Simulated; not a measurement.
**Lattice dynamics of SiS2 (model cell, started as fluorite)**

The cell of SiS2 (model cell, started as fluorite) is at rest. What are its phonons? After the zone centre comes a 4×4×4 q mesh on a 12×12×12 k mesh.

Calculated with an electronic-structure code; DFT PBEsol, scalar-relativistic, plane waves, PAW.

The structure was built from a prototype and need not be the compound's stable phase.

## 1. Set-up

Symmetry: Fm-3m, No. 225, cubic system. The conventional cell has a = 5.840 Å, b = 5.840 Å, c = 5.840 Å, α = 90.00°, β = 90.00°, γ = 90.00°. Si has 8 S at 2.53 Å nearest. Nearest to S lie 4 Si at 2.53 Å. Farther neighbours and most contacts between anions are not listed.

## 2. Modes at Γ

The cell comes from relaxations at this level that are not shown. The zone centre comes first: it holds the modes that light can see, as far as symmetry allows. No field response is asked, since the mesh shows no gap.

File input.yaml:

```yaml
crystal:
  lattice:
    - [0.0, 2.9201004363, 2.9201004363]
    - [2.9201004363, 0.0, 2.9201004363]
    - [2.9201004363, 2.9201004363, 0.0]
  atoms:
    - { symbol: Si, position: [0.0, 0.0, 0.0] }
    - { symbol: S, position: [0.25, 0.25, 0.25] }
    - { symbol: S, position: [0.75, 0.75, 0.75] }
kpoints:
  mp_grid: { grid: [12, 12, 12] }
hamiltonian:
  xc: pbesol
scf:
  occupations: { method: methfessel_paxton, width: 0.15 }
output:
  eigenvalues: true
phonons:
  method: dfpt
```

Run with:

```console
> dft run input.yaml --threads 4 --pin off --max-ram 7168MiB --backend cpu --events-out ev --progress --plain --runs-dir out
```

Numbers of over 12 decimals in the logs are rounded to 6 here.

Output:

```text
zone centre: on kpoints.mp_grid the ground state, and the responses unless they are solved on pairs of k-points, stand on 163 of the mesh's 1728 k-points, reduced under 8 symmetry operations, with k and −k counted as one. Each operation leaves every solved displacement unchanged or reverses it
Engine: dft, x86_64-unknown-linux-gnu
Pseudopotentials: kind: paw
Pseudopotential: Si, paw, valence charge 4, recommended cutoff 420 eV (normal), Si.paw
Pseudopotential: S, paw, valence charge 6, recommended cutoff 420 eV (normal), S.paw
Functional definition: PBEsol
  exchange = pbesol_x
  correlation = pbesol_c
Crystal: 3 atoms, lattice volume = 49.799 Å³
Basis set: ecut = 420 eV, 941 PW (Γ), exchange–correlation on 60×60×60 points (8 copies of the dense FFT grid, shifted against one another)
Bands: 12, of which v1, the nominal top of the filled ones, is band 8 counted from 1 (7 counted from 0)
Symmetry: 48 space group operations
k-points: 163 of 1728 (irreducible under 8 space group operations, time reversal used)
Non-local potential: Si, projectors of the file, l = 0: 2, l = 1: 2, l = 2: 2
Non-local potential: S, projectors of the file, l = 0: 2, l = 1: 2, l = 2: 2
PAW form: soft (Blöchl's): semilocal exchange-correlation on the pseudo side does not see the compensation charge
PAW frozen core: Si, regenerated for the run's functional, and the local potential with it (the file was generated under x = pbe(κ = 0.804, μ = 0.219515), c = pbe(β = 0.066725))
PAW frozen core: S, regenerated for the run's functional, and the local potential with it (the file was generated under x = pbe(κ = 0.804, μ = 0.219515), c = pbe(β = 0.066725))
PAW one-centre angular grid: Si, 110 points (default); XC on 64 Gauss nodes
PAW one-centre angular grid: S, 110 points (default); XC on 64 Gauss nodes
Initial density: superposition of atomic densities (neutral atoms: chi_scale 0, normalization atom), corrected by the library's trained network
Initial wavefunctions: pseudopotential atomic-orbital guess
Functional: x = pbesol(κ = 0.804, μ = 0.123457), c = pbesol(β = 0.046)
SCF iter   1: F=—  HF=-2390.432754 eV  |F-HF|=—  |Δ(HF+E_count)|=         —  Δρ=5.95e-3  dr2=2.30e-2  ethr=1.77e-3  ⟨swp⟩=5.4  Hψ=12859  notcnv=0
preconditioner: auto → Kerker (q_TF=auto, 2.258 Å⁻¹)  [metal: Δε(μ)=0.012 eV  Ē_g=9.721 eV  σ=0.150 eV  W_gap=0.07  n_scr=14 (ndim 8)  ℏωp=21.0 eV  f_vac=0.002  D(μ)=2.00/eV (n_scr^D=14)]
SCF iter   2: F=—  HF=-2390.428013 eV  |F-HF|=—  |Δ(HF+E_count)|=   4.74e-3  S|Δr|=    0.00e0  Δρ=3.59e-3  dr2=9.20e-3  ethr=1.44e-4  ⟨swp⟩=1.1  Hψ=3269  notcnv=0
SCF iter   3: F=—  HF=-2390.425716 eV  |F-HF|=—  |Δ(HF+E_count)|=   2.30e-3  S|Δr|=    0.00e0  Δρ=6.09e-4  dr2=2.86e-4  ethr=5.75e-5  ⟨swp⟩=2.7  Hψ=3305  notcnv=0
SCF iter   4: F=—  HF=-2390.425804 eV  |F-HF|=—  |Δ(HF+E_count)|=   8.71e-5  S|Δr|=    0.00e0  Δρ=2.33e-4  dr2=5.21e-5  ethr=1.79e-6  ⟨swp⟩=2.5  Hψ=2959  notcnv=0
SCF iter   5: F=—  HF=-2390.425821 eV  |F-HF|=—  |Δ(HF+E_count)|=   1.70e-5  S|Δr|=    0.00e0  Δρ=5.75e-5  dr2=1.47e-6  ethr=3.25e-7  ⟨swp⟩=2.6  Hψ=3239  notcnv=0
SCF iter   6: F=—  HF=-2390.425825 eV  |F-HF|=—  |Δ(HF+E_count)|=   4.32e-6  S|Δr|=    0.00e0  Δρ=9.59e-6  dr2=4.38e-8  ethr=9.19e-9  ⟨swp⟩=2.2  Hψ=3175  notcnv=0
SCF iter   7: F=—  HF=-2390.425825 eV  |F-HF|=—  |Δ(HF+E_count)|=   9.51e-8  S|Δr|=    0.00e0  Δρ=1.07e-6  dr2=5.71e-10  ethr=2.74e-10  ⟨swp⟩=2.1  Hψ=3266  notcnv=0
SCF iter   8: F=-2390.425825 eV  HF=-2390.425825 eV  |F-HF|=1.82e-12  |Δ(HF+E_count)|=   1.14e-9  S|Δr|=    0.00e0  Δρ=9.35e-8  dr2=5.60e-12  ethr=1.00e-12  ⟨swp⟩=4.8  Hψ=10340  notcnv=0
SCF 1 converged in 8 iterations: F = -2390.425825 eV  dr2 = 5.60e-12
  greatest PAW one-centre occupation: 0.876 electrons in one spin orbital (limit 2), on the S atom at site 2 (counted from 0), in its partial waves of l = 0
DFPT response loops at Γ: preconditioner auto → Kerker (q_TF=auto, 2.258 Å⁻¹) (partly filled bands, converged f_vac=0.000); β = 1.00, the filter's whole step (`scf.mixing.beta` (0.50) is not read by the response loops under this deck's `scf.mixing.preconditioner`; to damp them name `kerker` or `kerker_dos`, under which they read `scf.mixing.beta`, and type it under 1.00, their step now; both keys bind the ground state too); Broyden in place of MSR1
SCF converged after 8 iterations
Stability not checked: this state was not tested for a lower state beside it, because cold or Methfessel-Paxton smearing, or corrected tetrahedra, fill the levels in a way that the test cannot read (fill_not_monotonic; see scf.lower_state_search)
Free energy (F): -2390.425825 eV
Harris-Foulkes:  -2390.425825 eV  (|F-HF|=1.82e-12)
Internal energy: -2390.425123 eV  (E = F + TS)
E sigma→0 (E₀):  -2390.425650 eV
Entropy (-TS):   -0.000702 eV (-0.234 meV/atom)
Fermi energy:    8.569182 eV
--- Per-component energies (eV) ---
  E_band       = 33.848360
  E_kinetic    = 254.139288
  E_local      = -180.288533  (includes V_loc(G=0)·N_el)
  E_nonlocal   = 82.621328
  E_hartree    = 55.654192
  E_xc         = -247.436935
  E_vxc        = -222.300478  (∫ρ·V_xc dr)
  E_paw        = -1666.237946  (= ΣΔE_a)
  E_vpaw       = -11.631655  (= ΣTr[D̂ρ^β])
  E_aug_tail   = 0.000010  (compensation charges beyond the density's cutoff)
  E_ewald      = -689.031986
  E_core_change = 0.155459  (= ΣΔE_core)
  E_smearing   = -0.000702  (= −TS)
  E_closure    = 0.000000  (closes the sum)
  Σ components = -2390.425825   (vs F -2390.425825, Δ=0.00e0)
--- Band table (eV; the first three rows and the last of 163) ---
  k-point 0: bands = [... 4 lower, 4.1302, 6.2931, 6.2931, 6.2931, 6.4135, 10.1726, 10.1726, 10.1726]
  k-point 1: bands = [... 4 lower, 4.0982, 5.4093, 6.2471, 6.2471, 7.6639, 10.1880, 10.1880, 10.2115]
  k-point 2: bands = [... 4 lower, 4.0255, 5.0988, 6.0838, 6.0838, 8.9090, 10.3675, 10.3675, 10.5676]
  k-point 162: bands = [... 4 lower, 4.7236, 4.7236, 8.5382, 8.9478, 9.4514, 11.0321, 13.9885, 13.9885]
--- Phonons (Γ-DFPT): 2 representative perturbations + reference, on 163 of 1728 k-points (Σ response iterations 6) ---
  k mesh reduced under 8 symmetry operations, with k and −k counted as one. Each operation leaves every solved displacement unchanged or reverses it
  ASR residual: 2.727e-5 → 0.000e0 eV/Å²; symmetrization residual: 1.073e-6 eV/Å²
  ASR residual per site (eV/Å²): 1.51e-5 2.73e-5 2.73e-5
  Γ frequencies (cm⁻¹): 0.00 0.00 0.00 100.52 100.52 100.52 216.49 216.49 216.49
  non-analytic LO–TO correction: not included (Born effective charges unavailable; polar crystals: no LO–TO splitting at Γ)
```

The job ended after 2.9 s (4 threads of AMD EPYC 9R45, shared host; peak memory 0.68 GiB; 10 s of CPU time).

Numbers from this step:

```yaml
volume_per_atom: 16.60 Å³
gap_on_the_k_mesh: 0 eV
sum_rule_residual_before_enforcement: 2.73e-5 eV/Å²
point_group: m-3m
highest_optical_mode_at_the_zone_centre_no_lo_to_term: 216.5 cm⁻¹
lowest_optical_zone_centre_mode: 100.5 cm⁻¹
```

Patterns of degenerate modes are one choice out of their space. Modes at Γ, with each element's share of the kinetic energy:

```tsv
mode	frequency (cm⁻¹)	symmetry	Si %	S %
1	0.0	acoustic	30	70
2	0.0	acoustic	30	70
3	0.0	acoustic	30	70
4	100.5	T1u	70	30
5	100.5	T1u	70	30
6	100.5	T1u	70	30
7	216.5	T2g	0	100
8	216.5	T2g	0	100
9	216.5	T2g	0	100
```

Displacements in mode 6 (100.5 cm⁻¹), the largest set to 1:
```
Si1  0.00  0.00  1.00
S2   0.00  0.00 -0.44
S3   0.00  0.00 -0.44
```

Displacements in mode 8 (216.5 cm⁻¹), the largest set to 1:
```
Si1  0.00  0.00  0.00
S2  -0.10  1.00 -0.63
S3   0.10 -1.00  0.63
```

Before it was imposed, the acoustic sum rule was missed by 2.7e-5 eV/Å². Small misses are needed for a sound result but don't prove that mesh and cutoff are converged. The lowest optical mode is real, 101 cm⁻¹.

## 3. Response at finite wavevector

Stability and thermal properties need the whole zone. Linear response on a 4×4×4 q mesh gives force constants as far as a supercell of that size would.

input.yaml: that of step 2 with these lines changed.

```diff
@@ -19 +19,8 @@
   method: dfpt
+  qmesh: [4, 4, 4]
+  temperatures: { t_max: 1000, t_step: 50 }
+  qpath:
+    path:
+      - [[0.0, 0.0, 0.0], [0.5, 0.0, 0.5], [0.625, 0.25, 0.625]]
+      - [[0.375, 0.375, 0.75], [0.0, 0.0, 0.0], [0.5, 0.5, 0.5], [0.5, 0.25, 0.75], [0.5, 0.0, 0.5]]
+    npoints: 10
```

Output:

```text
Warning: phonons: the dynamical matrix that this run interpolates holds no multipole term above the dipole-dipole one, and a site of this crystal is no centre of inversion, so its interpolated transverse optical and acoustic branches and sound speeds can stay off near Gamma, and the density of states and the thermodynamics with them. What a run solves at a wave vector of phonons.qpoints, Gamma apart, where the deck admits one, is free of this, and under fd what a larger phonons.supercell samples
[...]
Crystal: 3 atoms, lattice volume = 49.799 Å³
Basis set: ecut = 420 eV, 941 PW (Γ), exchange–correlation on 60×60×60 points (8 copies of the dense FFT grid, shifted against one another)
Bands: 12, of which v1, the nominal top of the filled ones, is band 8 counted from 1 (7 counted from 0)
Symmetry: 48 space group operations
k-points: 72 of 1728
[...]
SCF iter   1: F=—  HF=-2390.432629 eV  |F-HF|=—  |Δ(HF+E_count)|=         —  Δρ=5.95e-3  dr2=2.30e-2  ethr=1.77e-3  ⟨swp⟩=5.4  Hψ=5661  notcnv=0
[...]
SCF iter   8: F=-2390.425825 eV  HF=-2390.425825 eV  |F-HF|=4.55e-13  |Δ(HF+E_count)|=   1.16e-9  S|Δr|=    0.00e0  Δρ=9.07e-8  dr2=5.12e-12  ethr=1.00e-12  ⟨swp⟩=4.8  Hψ=4541  notcnv=0
SCF 1 converged in 8 iterations: F = -2390.425825 eV  dr2 = 5.12e-12
[...]
iter 1 solved again at ethr=2.64e-7 eV; its pass at ethr=3.10e-3 eV (dr2=4.23e-5 eV) is discarded
SCF iter   1: F=—  HF=-2390.425824 eV  |F-HF|=—  |Δ(HF+E_count)|=         —  Δρ=3.02e-7  dr2=3.36e-11  ethr=2.64e-7  ⟨swp⟩=3.1  Hψ=8292  notcnv=0
eigensolver tolerance schedule: the retry pair's looser diagonalisation over-reported the residual by 1255924.23 of it (diagonalisation noise at an unbounded share of the residual, at the tolerance the schedule requests for it); recorded, not acted on — ethr = c·dr2/N_el stays at c = 1.0e-1
[...]
SCF iter   2: F=—  HF=-2390.425825 eV  |F-HF|=—  |Δ(HF+E_count)|=   1.43e-6  S|Δr|=    0.00e0  Δρ=1.57e-7  dr2=1.08e-11  ethr=1.00e-12  ⟨swp⟩=3.4  Hψ=2102  notcnv=0
SCF iter   3: F=-2390.425825 eV  HF=-2390.425825 eV  |F-HF|=2.73e-12  |Δ(HF+E_count)|=  2.73e-12  S|Δr|=    0.00e0  Δρ=1.13e-7  dr2=5.96e-12  ethr=1.00e-12  ⟨swp⟩=3.2  Hψ=2446  notcnv=0
SCF 2 converged in 3 iterations: F = -2390.425825 eV  dr2 = 5.96e-12
phonons: the bands overlap, so this run is a metal and interpolates without the dipole-dipole term. If the crystal is really an insulator or semiconductor, its LO-TO splitting is missing
NSCF: frozen V_eff on 72 k-points
[...]
DFPT response loops at q = (0, 0, 0) (fractional): preconditioner auto → Kerker (q_TF=auto, 2.258 Å⁻¹) (partly filled bands, converged f_vac=0.000); β = 1.00, the filter's whole step (`scf.mixing.beta` (0.50) is not read by the response loops under this deck's `scf.mixing.preconditioner`; to damp them name `kerker` or `kerker_dos`, under which they read `scf.mixing.beta`, and type it under 1.00, their step now; both keys bind the ground state too); Broyden in place of MSR1
[...]
SCF converged after 8 iterations
[...]
Free energy (F): -2390.425825 eV
[...]
Internal energy: -2390.425123 eV  (E = F + TS)
E sigma→0 (E₀):  -2390.425650 eV
Entropy (-TS):   -0.000702 eV (-0.234 meV/atom)
Fermi energy:    8.569182 eV
[...]
--- Band table (eV; the first three rows and the last of 72) ---
  k-point 0: bands = [... 4 lower, 4.1302, 6.2931, 6.2931, 6.2931, 6.4135, 10.1726, 10.1726, 10.1726]
  k-point 1: bands = [... 4 lower, 4.0982, 5.4093, 6.2471, 6.2471, 7.6639, 10.1880, 10.1880, 10.2115]
  k-point 2: bands = [... 4 lower, 4.0255, 5.0988, 6.0838, 6.0838, 8.9090, 10.3675, 10.3675, 10.5676]
  k-point 71: bands = [... 4 lower, 4.7236, 4.7236, 8.5382, 8.9478, 9.4514, 11.0321, 13.9885, 13.9885]
--- Phonons (Γ-DFPT): 2 representative perturbations + reference (Σ response iterations 6) ---
  ASR residual: 2.742e-5 → 0.000e0 eV/Å²; symmetrization residual: 9.976e-7 eV/Å²
  ASR residual per site (eV/Å²): 1.48e-5 2.74e-5 2.74e-5
  Γ frequencies (cm⁻¹): 0.00 0.00 0.00 100.52 100.52 100.52 216.49 216.49 216.49
--- Phonons (arbitrary-q DFPT): 8 irreducible q on the 4×4×4 mesh ---
  q = [0.0000, 0.0000, 0.0000] (star 1, of the zone-centre solve; hermiticity 6.78e-7, symmetrization 1.24e-14): 0.00 0.00 0.00 100.52 100.52 100.52 216.49 216.49 216.49
  q = [0.0000, 0.0000, 0.2500] (star 8, 2 solved perturbations on 936 of 1728 k-point pairs; hermiticity 7.37e-7, symmetrization 1.56e-13): -129.76 -40.28 -40.28 -29.37 44.85 44.85 129.83 163.12 163.12
[...]
q = [0.0000, 0.2500, 0.2500] (star 6, 4 solved perturbations in 1608 linear systems a pass and spin channel, the states on 510 of 1728 k-point pairs; hermiticity 6.50e-7, symmetrization 5.65e-14): -96.31 -96.31 -95.62 11.11 11.11 76.80 111.44 209.39 209.39
[...]
sum rule: each row above includes the acoustic sum rule's correction from the zone centre's row sums; it moved no ω² by more than (0.48 cm⁻¹)²
  mesh force constants: q→R imaginary residual 2.44e-17; ASR residual 2.742e-5 → 0.000e0 eV/Å²; symmetrization residual 7.772e-16 eV/Å²
  interpolated dispersion: 62 rows × 9 modes
  density of states and harmonic sums: on the 20×20×20 q-mesh, interpolated from the force constants of a 4×4×4 supercell (no non-analytic term)
  largest difference from the sums on the solved wave vectors: F 1.25e-2 eV, S 1.28e-5 and C_V 2.35e-6 eV/K
  zero-point energy: 0.044620 eV/cell   skipped modes (ω ≤ 0): 915, of them read as no rigid motion or as one in doubt: 912 (3.586e0 modes/cell left out, lowest -370.06 cm⁻¹)   left out of the sums: 3.98e-1 of the cell's modes: C_V's classical limit lies that fraction below 3 k_B per atom; for a crystal, a wire or a layer, F and S can be off by more, and a phonons.interpolated_qmesh denser along its periods is the remedy for the sampling
```

Run time: 76 s. Hardware: 4 threads; peak memory 2.4 GiB; 4.8 min of CPU time.

This step gave:

```yaml
sum_rule_residual_before_enforcement: 2.74e-5 eV/Å²
lowest_frequency_on_the_path: -370.1 cm⁻¹
highest_frequency_on_the_path_or_at_a_solved_wavevector: 223.2 cm⁻¹
lowest_mode_on_the_q_mesh_acoustic_modes_at_gamma_apart: -370.1 cm⁻¹
```

Frequencies (cm⁻¹) solved at each irreducible wavevector; negative means imaginary. Frequencies by wavevector, by row:

```tsv
q in reciprocal lattice units	star	mode 1	mode 2	mode 3	mode 4	mode 5	mode 6	mode 7	mode 8	mode 9
0 0 0	1	0	0	0	100.5	100.5	100.5	216.5	216.5	216.5
0 0 0.25	8	-129.8	-40.3	-40.3	-29.4	44.9	44.9	129.8	163.1	163.1
0 0 -0.5	4	-149.8	-12.3	-12.3	89.2	98.5	98.5	162.2	162.2	164.1
0 0.25 0.25	6	-96.3	-96.3	-95.6	11.1	11.1	76.8	111.4	209.4	209.4
0 0.25 -0.5	24	-261.6	-168.2	-123.8	-44.9	63.1	119.6	167.8	193.2	209.9
0 0.25 -0.25	12	-152.2	-99.7	-21.6	25	97.9	117.2	121	146.1	211.4
0 -0.5 -0.5	3	-370.1	-141.2	-141.2	-85.2	-85.2	110.3	200.2	200.2	223.2
0.25 -0.5 -0.25	6	-268.1	-177	-81.1	81.3	81.3	100.1	100.1	189.8	191.6
```

Interpolated from a 4×4×4 q mesh. The phonon branches at the labelled points (cm⁻¹):

```tsv
point	branch 1	branch 2	branch 3	branch 4	branch 5	branch 6	branch 7	branch 8	branch 9
Γ	0	0	0	100	100	100	216	216	216
halfway	-96	-96	-96	11	11	77	111	209	209
X	-370	-141	-141	-85	-85	110	200	200	223
halfway	-352	-155	-138	-83	-70	116	191	193	217
U	-302	-158	-119	-72	36	116	165	181	212
jump to K	-302	-158	-119	-72	36	116	165	181	212
halfway	-100	-93	-83	45	99	103	130	143	182
Γ	0	0	0	100	100	100	216	216	216
halfway	-130	-40	-40	-29	45	45	130	163	163
L	-150	-12	-12	89	99	99	162	162	164
halfway	-212	-175	-43	64	80	110	127	185	212
W	-268	-177	-81	81	81	100	100	190	192
halfway	-333	-149	-141	-83	-50	114	184	188	210
X	-370	-141	-141	-85	-85	110	200	200	223
```

The phonon branches as a text plot (rows in cm⁻¹):

```
    211 |**    *****************    ******          *****   *****
    186 |  ****  *     *****    * ***    **       **************
    161 |   *   *        ** ***  ***      **********        *
    137 |                  **  ***         ****     ***    *
    112 |*   *** ****************     **           ******** *****
     87 | ** ****           *** ******  **     *************
     63 |   *              *      ***    ***  **  *  ***   *
     38 |    **           *  ****         ****     **      **
     13 | **   *             **  *****  *     *   **
    -12 |*               *           *****    ***** *
    -36 | * *   *           *     ***    *****       **      *
    -61 |  ****  ***   ** **   * *        *            **     *
    -86 |      *    ****** *   ** **               *     ********
   -111 |                 * *** **         *                *
   -135 |       **  ****** *   *            **      *        ****
   -160 |         **   ****  **               ********      **
   -185 |                                            *******
   -209 |       *           *                         *
   -234 |                                              *
   -259 |                  *                            ***
   -284 |        *                                         *
   -308 |                **                                 **
   -333 |         **    *
   -358 |           ****                                      ***
         Γ           X  U|K            Γ         L        W     X
```

[end of part 1 of 2]

[Logs are printed without paths, hosts, clocks, repeated set-up lines and the standing remarks that a program may print on its own settings, such as how far it seeks lower states.]

[Hosts, paths, dates, database ids (printed as entryN), source tags and the programs' standing remarks are cut or masked in the printed files.]
